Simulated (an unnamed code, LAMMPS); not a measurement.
# Amorphous film on crystalline SiC with 20 % Si on C sites, (100) (160 atoms): cost and accuracy of settings, part 2 of 2

Aim: see how far forces and energy of amorphous film on crystalline SiC with 20 % Si on C sites, (100) (160 atoms) move when the settings change, and what each change costs. A setting counts as converged where the r.m.s. difference of forces stays under 1 % of the r.m.s. force.

unnamed code; Kohn-Sham DFT, PBE, PAW (set soft_2), plane waves.

The cell: 96 Si and 64 C. The starting topology of bonds comes from the classical model. Beside vacuum, support functions can miss their usual error bounds without a warning. The main run has no spin polarisation.

So far. Step 4 (Γ point alone): Forces differ from the reference by 141 meV/Å r.m.s., 19 % of their size, far over a tolerance of 1 %; the energy by +8.4 meV/atom. The setting is coarser than the default on purpose.

## 5. Support functions low

With localised support functions most steps grow linearly with size, though the diagonalisation grows faster unless the density matrix is cut; this run measures error and cost at this size.

This step: Kohn-Sham DFT, PBE, PAW (set soft_2), localised support functions (low) (unnamed code).

Contents of input.yaml:

```yaml
crystal:
  lattice:
    - [8.72, 0.0, 0.0]
    - [0.0, 8.72, 0.0]
    - [0.0, 0.0, 34.1488]
  atoms:
    [... the 160 atom lines of step 3 ...]
kpoints:
  mp_grid: { grid: [2, 2, 1] }
hamiltonian:
  xc: pbe
scf:
  occupations: { method: fermi_dirac, width: 0.025 }
  eigensolver: { kind: { support_functions: { accuracy: low } } }
  mixing: { beta: 0.2 }
  max_iter: 150
output:
  forces: true
  eigenvalues: true
```

The run is started by

```sh
$ dft run input.yaml --threads 4 --pin off --max-ram 8192MiB --backend cpu --events-out ev --progress --plain --runs-dir out
```

Numbers of over 12 decimals in the logs are rounded to 6 here.

Log:

```text
Warning: scf.eigensolver.kind.support_functions: disabling space-group detection — the functions' gradient is summed over unrotated k-points, so no spatial operation reduces the k-mesh or symmetrises the density; time reversal is kept, so that k and −k are solved as one point where they differ and the mesh holds both, and exact exchange and, on two spinor components, a DFT+U term hold to it where the run has them: [...]
settings of this run that can trade accuracy for cost: scf.eigensolver.kind.support_functions; scf.eigensolver.kind.support_functions.accuracy: low [...]
[...]
Crystal: 160 atoms, lattice volume = 2596.620 Å³
Basis set: ecut = 420 eV, 50891 PW (Γ), exchange–correlation on 128×128×480 points (8 copies of the dense FFT grid, shifted against one another)
Bands: 384, of which v1, the nominal top of the filled ones, is band 320 counted from 1 (319 counted from 0)
Symmetry: 1 space group operations
k-points: 4
[...]
SCF iter   1: F=—  HF=-77093.148794 eV  |F-HF|=—  |Δ(HF+E_count)|=         —  Δρ=1.05e-1  dr2=5.35e2  ethr=1.00e-1
[...]
SCF iter  21: F=—  HF=-77042.051425 eV  |F-HF|=—  |Δ(HF+E_count)|=   8.30e-4  Δρ=3.30e-5  dr2=5.95e-5  ethr=1.35e-8  κ⁻¹=6.6e-5(r=7)
SCF iter  22: F=-77042.052166 eV  HF=-77042.052185 eV  |F-HF|=1.86e-5  |Δ(HF+E_count)|=   7.60e-4  Δρ=1.63e-5  dr2=2.30e-5  ethr=9.30e-9
SCF 1 converged in 22 iterations: F = -77042.080342 eV  dr2 = 2.30e-5
[...]
SCF converged after 22 iterations
Stability not checked: this state was not tested for a lower state beside it, because the mixer in use, unlike msr1, does not test its closes by its own steps (another_mixer; see scf.mixing.algorithm and scf.lower_state_search)
Free energy (F): -77042.080342 eV
[...]
Internal energy: -77041.998096 eV  (E = F + TS)
E sigma→0 (E₀):  -77042.039219 eV
Entropy (-TS):   -0.082247 eV (-0.514 meV/atom)
Fermi energy:    5.725677 eV
[...]
Σ components = -77042.080342   (vs F -77042.080342, Δ=0.00e0)
--- Forces (eV/Å), atoms counted from 1 ---
  atom   1  Si     0.00349452     0.53593272     0.27113461
  atom   2  C     -0.36672845    -0.03342713     0.77519093
  atom   3  Si    -0.03955665    -1.13824899    -0.25640137
  atom   4  Si    -0.61426353     0.03890998    -1.32483663
[...]
atom 160  C     -0.65129358     0.16991186     0.90229059
  max |Σ_I F_I| component: 1.05e-2 eV/Å
--- Band table (eV) ---
[...]
```

Run time: 4.1 min. Hardware: 4 threads of Intel Xeon Platinum 8488C (Sapphire Rapids), shared host; peak memory 5.2 GiB.

The program notes that the band table was not solved further than the SCF left it and it switched symmetry off.

Keys that differ from the reference: support_functions.accuracy = "low", scf.max_iter = 150 and scf.mixing.beta = 0.2.

Forces differ from the reference by 0.48 meV/Å r.m.s., 0.062 % of their size, well within a tolerance of 1 %; the energy by -1.5 meV/atom.

## 6. Support functions medium

The cell is solved in localised support functions.

This step: Kohn-Sham DFT, PBE, PAW (set soft_2), localised support functions (medium) (unnamed code).

input.yaml, the sections that differ from step 5:

```yaml
scf:
  occupations: { method: fermi_dirac, width: 0.025 }
  eigensolver: { kind: { support_functions: { accuracy: medium } } }
  mixing: { beta: 0.2 }
  max_iter: 150
# crystal, kpoints, hamiltonian, output: as in step 5
```

Log:

```text
[...]
Crystal: 160 atoms, lattice volume = 2596.620 Å³
Basis set: ecut = 420 eV, 50891 PW (Γ), exchange–correlation on 128×128×480 points (8 copies of the dense FFT grid, shifted against one another)
Bands: 384, of which v1, the nominal top of the filled ones, is band 320 counted from 1 (319 counted from 0)
Symmetry: 1 space group operations
k-points: 4
[...]
SCF iter   1: F=—  HF=-77093.168131 eV  |F-HF|=—  |Δ(HF+E_count)|=         —  Δρ=1.05e-1  dr2=5.35e2  ethr=1.00e-1
[...]
SCF iter  24: F=—  HF=-77042.053340 eV  |F-HF|=—  |Δ(HF+E_count)|=   7.97e-7  Δρ=7.26e-6  dr2=4.20e-6  ethr=1.69e-9  κ⁻¹=4.0e-5(r=7)
SCF iter  25: F=-77042.053339 eV  HF=-77042.053340 eV  |F-HF|=1.28e-6  |Δ(HF+E_count)|=   3.03e-7  Δρ=6.61e-6  dr2=1.96e-6  ethr=6.57e-10
SCF 1 converged in 25 iterations: F = -77042.080333 eV  dr2 = 1.96e-6
[...]
SCF converged after 25 iterations
[...]
Free energy (F): -77042.080333 eV
[...]
Internal energy: -77041.998099 eV  (E = F + TS)
E sigma→0 (E₀):  -77042.039216 eV
Entropy (-TS):   -0.082234 eV (-0.514 meV/atom)
Fermi energy:    5.725861 eV
[...]
Σ components = -77042.080333   (vs F -77042.080333, Δ=0.00e0)
--- Forces (eV/Å), atoms counted from 1 ---
  atom   1  Si     0.00240460     0.53638943     0.27008954
  atom   2  C     -0.36680394    -0.03392188     0.77526588
  atom   3  Si    -0.03927920    -1.13816414    -0.25642240
  atom   4  Si    -0.61454255     0.03884578    -1.32487082
[...]
atom 160  C     -0.65125228     0.17001744     0.90218026
  max |Σ_I F_I| component: 1.08e-2 eV/Å
--- Band table (eV) ---
[...]
```

Run time: 6.1 min. Hardware: 4 threads; peak memory 5.2 GiB; 24 min of CPU time.

Keys that differ from the reference: support_functions.accuracy = "medium", scf.max_iter = 150 and scf.mixing.beta = 0.2.

Forces differ from the reference by 0.43 meV/Å r.m.s., 0.056 % of their size, well within a tolerance of 1 %; the energy by -1.5 meV/atom.

## 7. Cutoff 250 eV

A lower cutoff means fewer plane waves; the question is what that does to the forces. It goes from 420 to 250 eV.

This step: Kohn-Sham DFT, PBE, PAW (set soft_2), plane waves (unnamed code).

input.yaml, the sections that differ from step 6:

```yaml
scf:
  occupations: { method: fermi_dirac, width: 0.025 }
output:
  forces: true
  populations: true
  dos:
    method: { smearing: { sigma: 0.15 } }
    de: 0.1
    projected:
      site_lists:
        C: [C]
        Si: [Si]
        amorphous: [96, 97, 98, 99, 100, 101, 102, 103, 104, 105, 106, 107, 108, 109, 110, 111, 112, 113, 114, 115, 116, 117, 118, 119, 120, 121, 122, 123, 124, 125, 126, 127, 128, 129, 130, 131, 132, 133, 134, 135, 136, 137, 138, 139, 140, 141, 142, 143, 144, 145, 146, 147, 148, 149, 150, 151, 152, 153, 154, 155, 156, 157, 158, 159]
  eigenvalues: true
basis:
  ecutwfc: "250 eV"
# crystal, kpoints, hamiltonian: as in step 6
```

Log:

```text
Warning: basis.ecutwfc = 250 eV is below the records' recommended 420 eV, and the density's cutoff is lower with it unless basis.ecutrho_ratio is high enough to keep the records' density cutoff: compare with a run at a higher cutoff
[...]
Crystal: 160 atoms, lattice volume = 2596.620 Å³
Basis set: ecut = 250 eV, 23329 PW (Γ), exchange–correlation on 90×90×360 points (8 copies of the dense FFT grid, shifted against one another)
Bands: 480, of which v1, the nominal top of the filled ones, is band 320 counted from 1 (319 counted from 0)
Symmetry: 1 space group operations
[...]
k-points: 4
[...]
SCF iter   1: F=—  HF=-77007.973833 eV  |F-HF|=—  |Δ(HF+E_count)|=         —  Δρ=1.42e-2  dr2=1.90e1  ethr=1.77e-3  ⟨swp⟩=7.0  Hψ=9695  notcnv=0  defer=497
[...]
SCF iter  18: F=-77007.388731 eV  HF=-77007.388731 eV  |F-HF|=6.85e-8  |Δ(HF+E_count)|=   1.20e-8  Δρ=1.07e-6  dr2=9.49e-8  ethr=1.56e-11  ⟨swp⟩=28.2  Hψ=16372  notcnv=0
SCF 1 converged in 18 iterations: F = -77007.388731 eV  dr2 = 9.49e-8
[...]
SCF converged after 18 iterations
Free energy (F): -77007.388731 eV
[...]
Internal energy: -77007.305162 eV  (E = F + TS)
E sigma→0 (E₀):  -77007.346946 eV
Entropy (-TS):   -0.083570 eV (-0.522 meV/atom)
Fermi energy:    5.757588 eV
[...]
--- Forces (eV/Å), atoms counted from 1 ---
  atom   1  Si     0.01549495     0.51036891     0.10662362
  atom   2  C     -0.29239195     0.00804135     0.75001029
  atom   3  Si    -0.08784292    -1.15040714    -0.19344675
  atom   4  Si    -0.61896619     0.04842245    -1.33689195
  atom   5  Si     0.61138376     1.75296709    -1.10676532
  atom   6  C      0.50178270    -0.72757528     0.31555650
  atom   7  Si    -0.04281020    -1.25638023    -0.38371157
  atom   8  Si    -0.36725696     0.11253435    -1.15043178
  atom   9  Si    -1.70086715     0.56750644    -0.04394543
  atom  10  C     -0.52627872    -1.63967335    -0.41436274
  atom  11  Si    -0.46515947     0.42353236    -0.24501742
  atom  12  Si    -0.33775120     0.35916949     0.56134053
  atom  13  Si     0.57020616     0.55400740    -0.39156783
  atom  14  C      1.02999566    -0.03169040    -0.58771422
[...]
atom 159  Si     0.60000387    -0.47197221    -0.64146851
  atom 160  C     -0.70548259     0.04833031     1.35149033
  max |Σ_I F_I| component: 2.46e-4 eV/Å
--- Band table (eV) ---
[...]
--- Löwdin populations: 160 sites ---
  site symbol       q [e]
     0     Si      3.4121
     1      C      4.8824
     2     Si      3.1721
[...]
159      C      4.4879
  spilling = 0.011246 (of n_electrons = 640.000000)
```

The job ended after 2 min (4 threads; peak memory 5.6 GiB; 7.7 min of CPU time).

The program notes that the cutoff lies under the one recommended for these potentials.

Forces differ from the reference by 100 meV/Å r.m.s., 13 % of their size, far over a tolerance of 1 %; the energy by +215 meV/atom. The setting is coarser than the default on purpose.

## 8. The ladder side by side

Each row is set against the plane-wave reference (Kohn-Sham DFT, PBE, PAW (set soft_2), plane waves; r.m.s. force component 0.764 eV/Å). Energies are set beside the reference only for runs with its functional, potentials and electron count. Times are for 4 threads of Intel Xeon Platinum 8488C (Sapphire Rapids), shared host. The reference's time includes the DOS, ELF and grids, which some other runs skip.

| run | Δ force, r.m.s. (meV/Å) | share of r.m.s. force (%) | Δ energy (meV/atom) | cycles | time | host memory (GiB) |
| --- | --- | --- | --- | --- | --- | --- |
| reference | - | - | - | 18 | 5.2 min | 7.3 |
| Γ point alone | 141 | 18.5 | 8.39 | 19 | 46 s | 3.4 |
| support functions low | 0.477 | 0.0625 | -1.47 | 22 | 4.1 min | 5.2 |
| support functions medium | 0.43 | 0.0563 | -1.47 | 25 | 6.1 min | 5.2 |
| cutoff 250 eV | 99.7 | 13.1 | 215 | 18 | 2 min | 5.6 |

## 9. The reference in detail

With the settings judged, the reference run is read for its physics.

Length of the force by element:

```csv
element,coordination,atoms,mean length of the force (eV/Å),spread,least,most
C,all,64,1.26,0.583,0.142,2.44
Si,all,96,1.20,0.449,0.397,2.71
```

Löwdin charges by element (they lack the spilled electrons, 0.046 e an atom on average):

```csv
element,coordination,atoms,mean charge (e),spread,least,most
C,all,64,-0.808,0.220,-1.01,-0.166
Si,all,96,0.615,0.369,-0.144,1.08
```

By region:

| region | atoms | mean length of the force (eV/Å) |
| --- | --- | --- |
| crystal | 96 | 1.22 |
| amorphous | 64 | 1.23 |

Density of states as counts of states in windows of 1 eV (from the Fermi level), total and the larger projections:

```
from (eV)  to (eV)  total  Si p  amorphous   C p  Si s   C s
      -14      -13   26.3   7.3        8.4   1.7   6.4  10.7
      -13      -12   40.8  11.7       11.9   3.0   7.2  18.7
      -12      -11   14.9   4.5        6.7   1.2   2.9   6.3
      -11      -10   19.8   4.6       11.6   3.9   8.4   2.7
      -10       -9   25.5   6.4       12.9   7.0   9.8   2.3
       -9       -8   47.3  10.8       16.2  18.7  15.0   2.6
       -8       -7   41.1  10.5       15.6  15.9  10.8   3.5
       -7       -6   43.8  14.3       18.1  19.2   7.3   2.7
       -6       -5   56.2  20.8       22.7  26.4   6.1   2.4
       -5       -4   68.5  26.0       23.4  34.9   5.0   2.0
       -4       -3   73.0  28.5       26.8  38.2   4.0   1.4
       -3       -2   58.8  24.1       22.4  30.0   2.6   1.0
       -2       -1   47.0  25.3       19.1  17.5   2.3   0.9
       -1        0   38.8  21.3       18.2  12.8   2.6   0.8
        0        1   25.4  13.7       13.9   6.0   3.0   1.2
        1        2   25.0  11.9       14.2   4.6   2.8   2.5
        2        3   46.6  21.2       19.1   7.2   5.7   4.5
        3        4   65.8  28.4       21.5  10.0   8.6   5.1
        4        5   74.0  30.9       22.4  10.2   9.4   4.4
```

The curve was stored every 0.100 eV, coarse against its broadening of 0.08 eV, so these counts are rough.

Between -17 and -14 eV lie 38 more states.

The levels nearest the highest filled one (over half full), pooled over k-points and spins:

```
level less the highest filled one (eV)  occupation
                               -0.0577        1.85
                               -0.0561        1.84
                               -0.0502        1.80
                               -0.0311        1.61
                               -0.0077        1.24
                                     0        1.09
                                0.0134        0.82
                                0.0255       0.599
                                0.0357       0.444
                                0.0361       0.438
                                0.0546       0.236
                                0.0586       0.205
```

Planar average of the electrostatic potential energy along the normal, with the Fermi level as zero, after a running mean with a triangular window 4 Å wide at its base:

| height (Å) | potential energy (eV) |
| --- | --- |
| 0.0 | -7.35 |
| 1.0 | -8.08 |
| 2.0 | -8.21 |
| 2.8 | -8.31 |
| 3.8 | -8.36 |
| 4.8 | -8.36 |
| 5.8 | -8.42 |
| 6.8 | -8.52 |
| 7.8 | -8.56 |
| 8.7 | -8.58 |
| 9.7 | -8.56 |
| 10.7 | -8.50 |
| 11.7 | -8.24 |
| 12.7 | -8.18 |
| 13.7 | -8.00 |
| 14.5 | -7.45 |
| 15.5 | -6.98 |
| 16.5 | -6.56 |
| 17.5 | -6.52 |
| 18.5 | -7.03 |
| 19.5 | -6.29 |
| 20.3 | -5.28 |
| 21.3 | -6.25 |
| 22.3 | -7.08 |
| 23.3 | -3.43 |
| 24.3 | 1.76 |
| 25.3 | 4.32 |
| 26.2 | 4.83 |
| 27.2 | 4.93 |
| 28.2 | 4.98 |
| 29.2 | 5.01 |
| 30.2 | 4.99 |
| 31.2 | 4.29 |
| 32.0 | 1.66 |
| 33.0 | -3.43 |
| 34.0 | -7.07 |

ELF in the ca plane at fractional y = 0.315, with atoms of Si and C within 0.2 Å of it. It is the smooth field of the valence electrons, not physical close to the nuclei.

Ten even steps from '0' (0.03) to '9' (0.92), each cell a mean:
```
85333332357888532222257888742110014665321012
87310001476478620000268657851000013455431112
77400002685048620001378315851001245666542113
87410012687578620011478647752124578998642014
86323333578888522244468877743356789998741014
53356776445665445677545655433467668997520024
12577788522233467788732212223455556775200024
03674278620012577458741000011124677642000012
13785267520002577227741000000014799741000000
23688787421112478777642210000014799731000000
64467775334444368876435642101235677641111000
87433433467787535542258875423677645654444200
88410012587689731100278778754799856887666410
77410002685048730000476248952599867887445643
87421112576357620001487359942367645775335886
75444433467788521111488778732454212565346997
33577666445676433443357765447874212688657996
13787678632344467777433321259987544799877775
14663257731113588678631000158657874689753345
14652326630002576137741000267327983367521126
26874247630002587348752111378658972356410024
25897578621122478888743333368877754576310012
54687666434565357766445666445643335776310011
```
Columns run along c (16.0 Å, from fractional 0.17 to 0.64 of the cell), rows up along a (8.7 Å). Atoms in or near the plane, at fractional coordinates: Si at (0.22, 0.14), C at (0.36, 0.13), C at (0.29, 0.39), C at (0.22, 0.64), C at (0.36, 0.63), C at (0.29, 0.88), C at (0.49, 0.14), C at (0.42, 0.38), Si at (0.47, 0.36), C at (0.43, 0.88), Si at (0.58, 0.33).

Electrostatic potential energy in the ca plane at fractional y = 0.315, with atoms of Si and C within 0.2 Å of it. With pseudopotentials it is smooth inside the atoms' cores, unlike the true potential.

Ten even steps from '0' (-56 eV) to '9' (8 eV), each cell a mean:
```
76789999999899889999999999888999999999988899
20279999999996237999999998414899999999832699
20279999999984005999999997101799999999600389
64689999999996227999999998425899999999732599
88999999999999889999999989888999999888888999
89999987789999999999999889999989999888999999
89999852258999999998657899999989877888999999
99999720038999999997104899999999612799999999
99999830148999999997104899999998400699999999
99999974579999999998657999999999734899999999
99999998899999999889999999999988999999999999
77899999999999878889999999999988999999999999
22689999999996116999999998635899999999746887
00389999999994005999999998201799999998301673
00489999999997447999999998303899999998402661
45799999999999889999999999867999999999867873
88999998889999999999999999999889999999999987
99999975468999999998767899999889999999999999
99999851026999999986214799999999745899999999
99999850016999999984001699999998400699999999
99999973247999999985213799999998501699999999
99999988788999999998657899999999867898999999
99999999999999999999999999999989999988999988
```
Columns run along c (16.0 Å, from fractional 0.00 to 0.47 of the cell; values clipped at the 3rd and 97th percentile), rows up along a (8.7 Å). Atoms in or near the plane, at fractional coordinates: Si at (0.09, 0.15), Si at (0.01, 0.39), Si at (0.22, 0.14), C at (0.16, 0.41), C at (0.36, 0.13), C at (0.29, 0.39), Si at (0.08, 0.65), C at (0.01, 0.90), C at (0.22, 0.64), C at (0.16, 0.88), C at (0.36, 0.63), C at (0.29, 0.88), C at (0.42, 0.38), C at (0.43, 0.88).

Mean Löwdin charges: C -0.81, Si +0.61 e (they miss 1.1 % of the electrons, so they add up to more than the cell's charge). Within 0.4 eV of the Fermi level the largest share is Si p (57 % of the projected weight). The potential slopes across the vacuum by 0.04 eV/Å: the slab bears a dipole, and with periodic images along the normal there is no flat vacuum level to read.

## 10. Structure statistics

Bonds and neighbours are counted at the geometry of the runs.

Normalised to the volume that the atoms fill. Pair distribution functions g(r), in bins of 0.2 Å:

```csv
r (Å),total,Si-Si,Si-C,C-C
1.30,0.03,0.00,0.00,0.20
1.50,0.25,0.00,0.00,1.58
1.70,0.08,0.00,0.16,0.00
1.90,3.62,0.00,7.54,0.00
2.10,0.35,0.63,0.25,0.00
2.30,0.56,1.54,0.00,0.07
2.50,0.12,0.32,0.00,0.06
2.70,0.13,0.00,0.23,0.16
2.90,0.92,1.59,0.43,0.90
3.10,2.50,2.94,0.86,6.41
3.30,1.28,1.41,0.94,2.03
3.50,1.25,0.98,1.71,0.44
3.70,1.56,0.98,2.46,0.23
3.90,0.88,0.65,1.28,0.20
4.10,0.41,0.64,0.33,0.14
4.30,0.64,0.76,0.35,1.25
4.50,0.69,0.74,0.45,1.27
4.70,0.89,0.50,1.30,0.55
4.90,0.97,0.73,1.41,0.20
5.10,0.57,0.65,0.58,0.37
5.30,1.16,1.50,0.55,2.24
5.50,1.48,1.45,1.09,2.75
5.70,1.21,1.13,1.42,0.78
5.90,0.87,0.84,1.04,0.40
6.10,0.64,0.67,0.59,0.72
6.30,0.96,1.01,0.83,1.23
6.50,1.12,0.92,1.44,0.66
6.70,0.92,0.75,1.22,0.35
```

Local excerpt of 8 atoms (numbers count through the whole input) about Si27, which bears the longest force; x, y, z are measured from there.

```
atom      x      y      z  distance (Å)  Löwdin charge (e)     Fx     Fy  Fz (eV/Å)
Si27   0.00   0.00   0.00          0.00               1.04  -1.04  -1.18      -2.21
 C28   1.01   1.07   1.09          1.83              -0.99   0.70   0.08      -0.17
 C78  -1.19  -1.10   0.97          1.89              -0.94   0.11   0.49       0.87
 C80  -1.14   1.03  -1.21          1.95              -0.95   0.53  -0.67       1.02
 C26   1.03  -1.11  -1.37          2.04              -0.90  -1.47   0.89       1.73
Si77  -1.98  -2.14  -0.38          2.94               0.86  -0.30   1.11      -0.82
 Si5   1.97   2.22   0.04          2.97               0.82   0.61   1.69      -1.02
 Si1   0.08   1.85  -2.34          2.98               0.59   0.00   0.54       0.27
```

## 11. Outcome

* free energy per atom: -481.5115 eV/atom
* r.m.s. force component: 0.7636 eV/Å
* wall time of the 5 DFT runs: 18 min

What this shows: No finished run tests a higher cutoff or a denser k-mesh on its own, so convergence there is open, and in a cell without a clear gap sampling can be the largest error. Of the numerical variants, support functions medium (0.056 %) and support functions low (0.062 %) stay within 1 % of the reference; cutoff 250 eV (13 %) and Γ point alone (19 %) lie over 1 %. Differences between support functions and plane waves include what basis error the plane-wave run still has.

14 levels are partly filled, by over 2 % (on the run's k-points): no clear gap opens at this level. Levels of broken or missing bonds inside a gap of the host would look the same.

What to keep in mind: The force components of 0.76 eV/Å r.m.s. hold both thermal displacement and the mismatch between the potential that made the cell and DFT. The slab bears a dipole and has periodic images along its normal, so a spurious field crosses the vacuum.

[Logs are printed without paths, hosts, clocks, repeated set-up lines and the standing remarks that a program may print on its own settings, such as how far it seeks lower states.]

[Hosts, paths, dates, database ids (printed as entryN), source tags and the programs' standing remarks are cut or masked in the printed files.]
